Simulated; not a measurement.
# Tl2S (model cell, started as antifluorite): following an unstable mode, part 2 of 3

Aim: this structure of Tl2S (model cell, started as antifluorite) is to be tested for unstable modes, and one is followed downhill.

DFT LDA, scalar-relativistic, plane waves, PAW.

So far, highest frequency on the path or at a solved wavevector (cm⁻¹): step 2 (phonons on a q mesh) 167. Also lowest frequency on the path (cm⁻¹): step 2 -63.8.

The structure was built from a prototype and need not be the compound's stable phase.

## (3) The mode frozen in, largest atomic shift 0 Å

The mode followed lies at q = (0, -0.5, -0.5) with frequency 63.8i cm⁻¹ and is 2-fold degenerate, the softest among the wavevectors solved. At small amplitude the distorted cell has space group no. 59 by a symmetry search on the positions. The undistorted cell that holds it gives the zero of energy on the same k mesh.

System of this step: Tl2S (model cell, started as antifluorite). The structure is cubic, space group Fm-3m (No. 225). Conventional cell: a = 7.029 Å, b = 7.029 Å, c = 7.029 Å, α = 90.00°, β = 90.00°, γ = 90.00°. S has 8 Tl at 3.04 Å nearest. Tl has 4 S at 3.04 Å nearest. Farther neighbours and most contacts between anions are not listed.

File input.yaml:

```yaml
crystal:
  lattice:
    - [0.0, -3.5145152509, -3.5145152509]
    - [0.0, 3.5145152509, -3.5145152509]
    - [7.0290305018, 0.0, 0.0]
  atoms:
    - { symbol: S, position: [0.5, 0.5, 0.5] }
    - { symbol: S, position: [0.0, 1.0, 0.0] }
    - { symbol: Tl, position: [0.0, 0.5, 0.75] }
    - { symbol: Tl, position: [0.5, 0.0, 0.25] }
    - { symbol: Tl, position: [0.0, 0.5, 0.25] }
    - { symbol: Tl, position: [0.5, 0.0, 0.75] }
kpoints:
  mp_grid: { grid: [6, 6, 6] }
hamiltonian:
  xc: lda
scf:
  occupations: { method: gaussian, width: 0.01 }
output:
  forces: true
  stress: true
  eigenvalues: true
```

Started as:

```
> dft run input.yaml --threads 4 --pin off --max-ram 7168MiB --backend cpu --events-out ev --progress --plain --runs-dir out
```

Numbers of over 12 decimals in the logs are rounded to 6 here.

The log of the run:

```text
[...]
Crystal: 6 atoms, lattice volume = 173.643 Å³
Basis set: ecut = 420 eV, 3379 PW (Γ)
Bands: 39, of which v1, the nominal top of the filled ones, is band 32 counted from 1 (31 counted from 0)
Symmetry: 32 space group operations
[...]
k-points: 40 of 216
[...]
k-point 0: bands = [... 28 lower, 5.3410, 5.3454, 5.3454, 6.7997, 7.9164, 8.4464, 8.4464, 8.4503, ... 2 higher]
  k-point 1: bands = [... 28 lower, 5.2151, 5.2151, 5.4457, 6.7212, 8.0842, 8.5975, 8.5975, 8.9570, ... 2 higher]
  k-point 2: bands = [... 28 lower, 4.8991, 4.8991, 5.7257, 6.4684, 8.6282, 8.9937, 8.9937, 10.1661, ... 2 higher]
  k-point 39: bands = [... 28 lower, 6.5363, 6.5363, 6.5363, 6.5363, 8.2652, 8.2652, 8.9823, 8.9823, ... 2 higher]
[key lines of the parts left out:]
SCF converged after 7 iterations
Free energy (F): -46326.294122 eV
Fermi energy:    7.559020 eV
P = ⅓ Tr σ = 0.1162 GPa (1.162 kbar)
```

It took 7.2 s on 4 threads of AMD EPYC 7R43, shared host; peak memory 0.56 GiB.

This step gave:

```yaml
pressure: 0.1162 GPa
gap_on_the_k_mesh: 0.1450 eV
energy_from_the_undistorted_cell: 0 meV/atom
```

The run ends at a pressure of 0.12 GPa.

## (4) The mode frozen in, largest atomic shift 0.45 Å

The atoms are moved along the unstable eigenvector, the largest shift by 0.45 Å, with the cell fixed.

input.yaml, the sections that differ from step 3:

```yaml
crystal:
  lattice:
    - [0.0, -3.5145152509, -3.5145152509]
    - [0.0, 3.5145152509, -3.5145152509]
    - [7.0290305018, 0.0, 0.0]
  atoms:
    - { symbol: S, position: [0.5905382475, 0.5, 0.5] }
    - { symbol: S, position: [-0.0905382475, 1.0, 0.0] }
    - { symbol: Tl, position: [0.0189446346, 0.5, 0.75] }
    - { symbol: Tl, position: [0.4810553654, 0.0, 0.25] }
    - { symbol: Tl, position: [0.0189446346, 0.5, 0.25] }
    - { symbol: Tl, position: [0.4810553654, 0.0, 0.75] }
# kpoints, hamiltonian, scf, output: as in step 3
```

The log of the run:

```text
[...]
Crystal: 6 atoms, lattice volume = 173.643 Å³
Basis set: ecut = 420 eV, 3379 PW (Γ)
Bands: 39, of which v1, the nominal top of the filled ones, is band 32 counted from 1 (31 counted from 0)
Symmetry: 8 space group operations
[...]
k-points: 64 of 216
[...]
k-point 0: bands = [... 28 lower, 5.4229, 5.4988, 5.7768, 6.8309, 6.9095, 8.1606, 8.4338, 9.9467, ... 3 higher]
  k-point 1: bands = [... 28 lower, 5.2802, 5.5833, 5.6870, 6.3164, 7.6398, 8.5915, 8.6007, 9.8936, ... 3 higher]
  k-point 2: bands = [... 28 lower, 4.9421, 5.3238, 5.7898, 6.1189, 8.5483, 9.0208, 9.5076, 9.8318, ... 3 higher]
  k-point 63: bands = [... 28 lower, 6.0155, 6.0155, 6.5505, 6.5505, 8.2026, 8.2026, 9.5967, 9.5967, ... 3 higher]
[key lines of the parts left out:]
SCF converged after 7 iterations
Free energy (F): -46326.352083 eV
Fermi energy:    7.319964 eV
P = ⅓ Tr σ = 0.3549 GPa (3.549 kbar)
```

The job ended after 11 s (4 threads; peak memory 0.65 GiB).

This step gave:

```yaml
pressure: 0.3549 GPa
gap_on_the_k_mesh: 0 eV
energy_from_the_undistorted_cell: -9.647 meV/atom
```

The energy, extrapolated to zero smearing, is -9.65 meV/atom against the undistorted cell.

The run ends at a pressure of 0.35 GPa, with forces up to 0.42 eV/Å.

## (5) Energy along the mode, all amplitudes (two of the runs are shown above)

An imaginary frequency means negative curvature, so the energy should fall and then rise again as anharmonic terms take over.

Numbers from this step:

- depth at the lowest point sampled: 9.647 meV/atom
- largest atomic shift at that point: 0.45 Å

The energy from the parent by largest atomic shift:

```
largest atomic shift (Å)  energy from the parent (meV/atom)
                   0.000                                  0
                   0.040                             -0.181
                   0.080                             -0.696
                   0.140                              -1.93
                   0.220                              -4.25
                   0.320                              -7.72
                   0.450                              -9.65
                   0.600                              -1.95
```

Displacement at unit largest shift by atom:

| atom | x (Å) | y (Å) | z (Å) | size |
| --- | --- | --- | --- | --- |
| S1 | 0.000 | -0.707 | -0.707 | 1.000 |
| S2 | 0.000 | 0.707 | 0.707 | 1.000 |
| Tl3 | 0.000 | -0.148 | -0.148 | 0.209 |
| Tl4 | 0.000 | 0.148 | 0.148 | 0.209 |
| Tl5 | 0.000 | -0.148 | -0.148 | 0.209 |
| Tl6 | 0.000 | 0.148 | 0.148 | 0.209 |

The lowest of the steps tried is at 0.45 Å, 9.65 meV/atom below the parent; the bottom of the well need not coincide with a step.

## (6) Relaxing from the distorted cell

Starting from the lowest point found, all atoms and the cell are let go, so that strain and other modes of the same symmetry can join in.

input.yaml: that of step 4 with these lines changed.

```diff
@@ -22 +22,6 @@
   eigenvalues: true
+relax:
+  adjacent_minimum: "off"
+  f_tol: 0.002
+  max_steps: 120
+  cell: { stress_tol: 0.03 }
```

The log of the run:

```text
[...]
Crystal: 6 atoms, lattice volume = 173.643 Å³
Basis set: ecut = 420 eV, 3379 PW (Γ)
Bands: 39, of which v1, the nominal top of the filled ones, is band 32 counted from 1 (31 counted from 0)
Symmetry: 8 space group operations
[...]
k-points: 64 of 216
[...]
SCF iter   1: F=—  HF=-46326.383310 eV  |F-HF|=—  |Δ(HF+E_count)|=         —  Δρ=6.39e-3  dr2=1.13e-1  ethr=1.77e-3  ⟨swp⟩=6.4  Hψ=9692  notcnv=0
[...]
SCF iter   7: F=-46326.352083 eV  HF=-46326.352083 eV  |F-HF|=7.35e-10  |Δ(HF+E_count)|=   8.47e-8  Δρ=5.49e-6  dr2=9.70e-8  ethr=1.56e-10  ⟨swp⟩=7.5  Hψ=11725  notcnv=0
SCF 1 converged in 7 iterations: F = -46326.352083 eV  dr2 = 9.70e-8
[...]
relax step   1: F+E_penalty+E_count = -46326.35208257 eV  Δ(F+E_penalty+E_count) = +0.000e0 eV  max|allowed force component| = 2.533e-1 eV/Å  Δτ_max = 0.0000 Å  P = +0.355 GPa  Ω = 173.643 Å³  (7 SCF iters, dr2 threshold 1.00e-7 eV, accepted)
Crystal: 6 atoms, lattice volume = 173.318 Å³
Basis set: ecut = 420 eV, 3407 PW (Γ)
[...]
SCF iter   6: F=-46326.454081 eV  HF=-46326.454082 eV  |F-HF|=1.98e-7  |Δ(HF+E_count)|=   1.93e-7  Δρ=1.13e-5  dr2=3.23e-7  ethr=9.37e-10  ⟨swp⟩=5.4  Hψ=10437  notcnv=0
SCF 2 converged in 6 iterations: F = -46326.454081 eV  dr2 = 3.23e-7
[...]
relax step   2: F+E_penalty+E_count = -46326.45408145 eV  Δ(F+E_penalty+E_count) = -1.020e-1 eV  max|allowed force component| = 1.334e-1 eV/Å  Δτ_max = 0.1570 Å  P = -0.595 GPa  Ω = 173.318 Å³  energy of the carried Pulay correction = +5.348e-5 eV  (6 SCF iters, dr2 threshold 6.00e-7 eV, accepted)
Crystal: 6 atoms, lattice volume = 172.268 Å³
Basis set: ecut = 420 eV, 3375 PW (Γ)
[...]
SCF iter   5: F=-46326.479547 eV  HF=-46326.479547 eV  |F-HF|=1.47e-7  |Δ(HF+E_count)|=   5.74e-7  Δρ=8.51e-6  dr2=2.21e-7  ethr=9.37e-10  ⟨swp⟩=5.1  Hψ=10630  notcnv=0
the search or the solves at the SCF's close seem to have found levels that the self-consistency loop had missed (the run counts 1). By its estimate they hold under 1e-12 electrons; where the run keeps them, the occupations were computed again with them
SCF 3 converged in 5 iterations: F = -46326.479547 eV  dr2 = 2.21e-7
relax step   3: F+E_penalty+E_count = -46326.47954687 eV  Δ(F+E_penalty+E_count) = -2.547e-2 eV  max|allowed force component| = 9.458e-2 eV/Å  Δτ_max = 0.0227 Å  P = -0.238 GPa  Ω = 172.268 Å³  energy of the carried Pulay correction = +2.274e-4 eV  (5 SCF iters, dr2 threshold 6.00e-7 eV, accepted)
[... from here on, the SCF cycles and remarks between the steps are left out ...]
relax step   4: F+E_penalty+E_count = -46326.56470485 eV  Δ(F+E_penalty+E_count) = -8.516e-2 eV  max|allowed force component| = 3.941e-2 eV/Å  Δτ_max = 0.1192 Å  P = -0.280 GPa  Ω = 173.594 Å³  energy of the carried Pulay correction = +7.987e-6 eV  (6 SCF iters, dr2 threshold 6.00e-7 eV, accepted)
relax step   5: F+E_penalty+E_count = -46326.64114086 eV  Δ(F+E_penalty+E_count) = -7.644e-2 eV  max|allowed force component| = 5.624e-2 eV/Å  Δτ_max = 0.1068 Å  P = +0.309 GPa  Ω = 171.572 Å³  energy of the carried Pulay correction = +3.433e-4 eV  (6 SCF iters, dr2 threshold 6.00e-7 eV, accepted)
relax step   6: F+E_penalty+E_count = -46326.69170113 eV  Δ(F+E_penalty+E_count) = -5.056e-2 eV  max|allowed force component| = 6.892e-2 eV/Å  Δτ_max = 0.0644 Å  P = +0.192 GPa  Ω = 172.289 Å³  energy of the carried Pulay correction = +2.238e-4 eV  (6 SCF iters, dr2 threshold 6.00e-7 eV, accepted)
relax step   7: F+E_penalty+E_count = -46326.74418566 eV  Δ(F+E_penalty+E_count) = -5.248e-2 eV  max|allowed force component| = 1.211e-1 eV/Å  Δτ_max = 0.0669 Å  P = +0.018 GPa  Ω = 169.674 Å³  energy of the carried Pulay correction = +6.614e-4 eV  (6 SCF iters, dr2 threshold 6.00e-7 eV, accepted)
relax step   8: F+E_penalty+E_count = -46326.73643771 eV  Δ(F+E_penalty+E_count) = +7.748e-3 eV  max|allowed force component| = 1.167e-1 eV/Å  Δτ_max = 0.1583 Å  P = +0.066 GPa  Ω = 165.830 Å³  energy of the carried Pulay correction = +1.317e-3 eV  (7 SCF iters, dr2 threshold 6.00e-7 eV, rejected (line search))
relax step   9: F+E_penalty+E_count = -46326.76961968 eV  Δ(F+E_penalty+E_count) = -2.543e-2 eV  max|allowed force component| = 1.523e-1 eV/Å  Δτ_max = 0.0930 Å  P = -0.172 GPa  Ω = 169.328 Å³  energy of the carried Pulay correction = +7.198e-4 eV  (11 SCF iters, accepted)
relax step  10: F+E_penalty+E_count = -46326.78559117 eV  Δ(F+E_penalty+E_count) = -1.597e-2 eV  max|allowed force component| = 5.695e-2 eV/Å  Δτ_max = 0.0945 Å  P = -0.320 GPa  Ω = 167.184 Å³  energy of the carried Pulay correction = +1.084e-3 eV  (7 SCF iters, dr2 threshold 6.00e-7 eV, accepted)
relax step  11: F+E_penalty+E_count = -46326.78141630 eV  Δ(F+E_penalty+E_count) = +4.175e-3 eV  max|allowed force component| = 8.120e-2 eV/Å  Δτ_max = 0.0211 Å  P = +0.955 GPa  Ω = 163.835 Å³  energy of the carried Pulay correction = +1.663e-3 eV  (6 SCF iters, dr2 threshold 6.00e-7 eV, rejected (line search))
relax step  12: F+E_penalty+E_count = -46326.79208042 eV  Δ(F+E_penalty+E_count) = -6.489e-3 eV  max|allowed force component| = 6.539e-3 eV/Å  Δτ_max = 0.0293 Å  P = -0.054 GPa  Ω = 166.696 Å³  energy of the carried Pulay correction = +1.168e-3 eV  (9 SCF iters, accepted)
relax step  13: F+E_penalty+E_count = -46326.79242915 eV  Δ(F+E_penalty+E_count) = -3.487e-4 eV  max|allowed force component| = 4.553e-3 eV/Å  Δτ_max = 0.0081 Å  P = +0.014 GPa  Ω = 166.522 Å³  energy of the carried Pulay correction = +1.198e-3 eV  (5 SCF iters, dr2 threshold 5.15e-8 eV, accepted)
relax step  14: F+E_penalty+E_count = -46326.79243857 eV  Δ(F+E_penalty+E_count) = -9.415e-6 eV  max|allowed force component| = 1.625e-3 eV/Å  Δτ_max = 0.0022 Å  P = +0.002 GPa  Ω = 166.600 Å³  energy of the carried Pulay correction = +1.184e-3 eV  (5 SCF iters, dr2 threshold 1.30e-9 eV, accepted)
relax step  15: F+E_penalty+E_count = -46326.83189665 eV  Δ(F+E_penalty+E_count) = -3.946e-2 eV  max|allowed force component| = 1.899e-3 eV/Å  Δτ_max = 0.0000 Å  P = +0.410 GPa  Ω = 166.600 Å³  stress off target by 1.17e0 GPa  SCF on the basis re-selected at this cell (its energy is not comparable with the rows above)  (8 SCF iters)
relax step  16: F+E_penalty+E_count = -46326.84844935 eV  Δ(F+E_penalty+E_count) = -1.655e-2 eV  max|allowed force component| = 5.663e-3 eV/Å  Δτ_max = 0.0184 Å  P = +0.226 GPa  Ω = 167.221 Å³  energy of the carried Pulay correction = -1.176e-4 eV  (5 SCF iters, dr2 threshold 6.00e-7 eV, accepted)
relax step  17: F+E_penalty+E_count = -46326.85600858 eV  Δ(F+E_penalty+E_count) = -7.559e-3 eV  max|allowed force component| = 1.034e-2 eV/Å  Δτ_max = 0.0176 Å  P = +0.063 GPa  Ω = 168.933 Å³  energy of the carried Pulay correction = -4.335e-4 eV  (6 SCF iters, dr2 threshold 6.00e-7 eV, accepted)
relax step  18: F+E_penalty+E_count = -46326.85635264 eV  Δ(F+E_penalty+E_count) = -3.441e-4 eV  max|allowed force component| = 4.122e-3 eV/Å  Δτ_max = 0.0080 Å  P = -0.040 GPa  Ω = 169.279 Å³  energy of the carried Pulay correction = -4.968e-4 eV  (5 SCF iters, dr2 threshold 4.02e-8 eV, accepted)
relax step  19: F+E_penalty+E_count = -46326.85641551 eV  Δ(F+E_penalty+E_count) = -6.287e-5 eV  max|allowed force component| = 5.586e-4 eV/Å  Δτ_max = 0.0004 Å  P = +0.003 GPa  Ω = 169.134 Å³  energy of the carried Pulay correction = -4.706e-4 eV  (5 SCF iters, dr2 threshold 9.03e-9 eV, accepted)
[...]
SCF iter   6: F=-46326.856945 eV  HF=-46326.856945 eV  |F-HF|=7.28e-12  |Δ(HF+E_count)|=  7.28e-12  Δρ=4.11e-8  dr2=4.49e-12  ethr=1.00e-12  ⟨swp⟩=5.0  Hψ=10920  notcnv=0
SCF 20 converged in 6 iterations: F = -46326.856945 eV  dr2 = 4.49e-12
relax step  20: F+E_penalty+E_count = -46326.85694520 eV  Δ(F+E_penalty+E_count) = -5.297e-4 eV  max|allowed force component| = 5.472e-4 eV/Å  Δτ_max = 0.0000 Å  P = +0.001 GPa  Ω = 169.134 Å³  stress off target by 5.08e-3 GPa  SCF on the basis re-selected at this cell (its energy is not comparable with the rows above)  (6 SCF iters)
[...]
SCF converged after 6 iterations
Free energy (F): -46326.856945 eV
[...]
Internal energy: -46326.856836 eV  (E = F + TS)
E sigma→0 (E₀):  -46326.856891 eV
Entropy (-TS):   -0.000109 eV (-0.018 meV/atom)
Fermi energy:    7.782293 eV
[...]
--- Forces (eV/Å), atoms counted from 1 ---
  atom   1  S      0.00000000    -0.00021495    -0.00021495
  atom   2  S     -0.00000000     0.00021495     0.00021495
  atom   3  Tl    -0.00054722    -0.00025051    -0.00025051
  atom   4  Tl    -0.00054722     0.00025051     0.00025051
  atom   5  Tl     0.00054722    -0.00025051    -0.00025051
  atom   6  Tl     0.00054722     0.00025051     0.00025051
  max |Σ_I F_I| component: 2.95e-17 eV/Å
--- Stress (GPa, compression-positive) ---
       -0.000618       0.000000      -0.000000
        0.000000       0.002405       0.002678
       -0.000000       0.002678       0.002405
  P = ⅓ Tr σ = 0.0014 GPa (0.014 kbar)
--- Band table (eV; the first three rows and the last of 64) ---
  k-point 0: bands = [... 28 lower, 5.6573, 6.3754, 6.5417, 6.6554, 8.2420, 8.7726, 11.3301, 11.8038, ... 3 higher]
  k-point 1: bands = [... 28 lower, 5.7060, 6.1074, 6.3291, 7.0922, 8.2357, 9.2944, 11.3456, 11.6697, ... 3 higher]
  k-point 2: bands = [... 28 lower, 5.7318, 5.8393, 6.2004, 7.2321, 8.7590, 10.1683, 11.4133, 11.4372, ... 3 higher]
  k-point 63: bands = [... 28 lower, 6.1679, 6.1679, 6.1879, 6.1879, 8.3043, 8.3043, 10.4780, 10.4780, ... 3 higher]
--- Relaxed structure (18 steps of the walk, 16 accepted, 2 SCFs on fresh bases) ---
  F+E_penalty+E_count = -46326.85694520 eV   max|allowed force component| = 5.472e-4 eV/Å   (the final SCF, on the basis selected at the relaxed cell)
  cell:  # Å, volume = 169.1344 Å³
    - [0, -4.457173, -4.457173]
    - [0, 2.733883, -2.733883]
    - [6.940048, 0, 0]
  atoms:
    - { symbol: S, position: [0.652356, 0.500000, 0.5] }
    - { symbol: S, position: [-0.152356, 1.000000, -3.496250192215202e-19] }
    - { symbol: Tl, position: [0.024342, 0.500000, 0.742944] }
    - { symbol: Tl, position: [0.475658, 0.0, 0.242944] }
    - { symbol: Tl, position: [0.024342, 0.500000, 0.257056] }
    - { symbol: Tl, position: [0.475658, 0.0, 0.757056] }
```

Wall time 3.9 min (4 threads); peak memory 0.7 GiB; 12 min of CPU time.

Relaxation path:

```
step  energy less that of the first step (eV)  largest force component (eV/Å)  pressure (GPa)  volume (Å³)
   1                                   0.0000                          0.2533            0.35       173.64
   2                                  -0.1020                          0.1334           -0.59       173.32
   3                                  -0.1275                          0.0946           -0.24       172.27
   4                                  -0.2126                          0.0394           -0.28       173.59
   5                                  -0.2891                          0.0562            0.31       171.57
   6                                  -0.3396                          0.0689            0.19       172.29
   7                                  -0.3921                          0.1211            0.02       169.67
   8                                  -0.3844                          0.1167            0.07       165.83
   9                                  -0.4175                          0.1522           -0.17       169.33
  10                                  -0.4335                          0.0569           -0.32       167.18
  11                                  -0.4293                          0.0812            0.96       163.83
  12                                  -0.4400                          0.0065           -0.05       166.70
  13                                  -0.4403                          0.0046            0.01       166.52
  14                                  -0.4404                          0.0016            0.00       166.60
 15*                                  -0.4798                          0.0019            0.41       166.60
  16                                  -0.4964                          0.0057            0.23       167.22
  17                                  -0.5039                          0.0103            0.06       168.93
  18                                  -0.5043                          0.0041           -0.04       169.28
  19                                  -0.5043                          0.0006            0.00       169.13
 20*                                  -0.5049                          0.0005            0.00       169.13
```

Relaxation steps marked * repeat the geometry before them on a plane-wave basis chosen anew for their cell, so energy and pressure can jump there. Relaxation steps 8, 11 were tried and not accepted.

Forces are held to the 8 operations that the run works with; a distortion that breaks them can't arise in this run.

| cell as run | before | after | change |
| --- | --- | --- | --- |
| a (Å) | 4.970 | 6.303 | +26.8 % |
| b (Å) | 4.970 | 3.866 | -22.2 % |
| c (Å) | 7.029 | 6.940 | -1.3 % |
| volume (Å³/atom) | 28.94 | 28.19 | -2.6 % |

The atoms that moved most (Å, as changes of fractional coordinates times the final cell):

```csv
atom,dx,dy,dz,length
S1,0.000,-0.276,-0.276,0.390
S2,0.000,0.276,0.276,0.390
Tl5,0.049,-0.024,-0.024,0.060
Tl4,-0.049,0.024,0.024,0.060
Tl3,-0.049,-0.024,-0.024,0.060
Tl6,0.049,0.024,0.024,0.060
```

Numbers from this step:

```
pressure        : 0.001397 GPa
volume per atom : 28.19 Å³
```

The distorted start has space group Pmmn; the relaxation ends in Pmmn.

[end of part 2 of 3]

[Logs are printed without paths, hosts, clocks, repeated set-up lines and the standing remarks that a program may print on its own settings, such as how far it seeks lower states.]

[Hosts, paths, dates, database ids (printed as entryN), source tags and the programs' standing remarks are cut or masked in the printed files.]
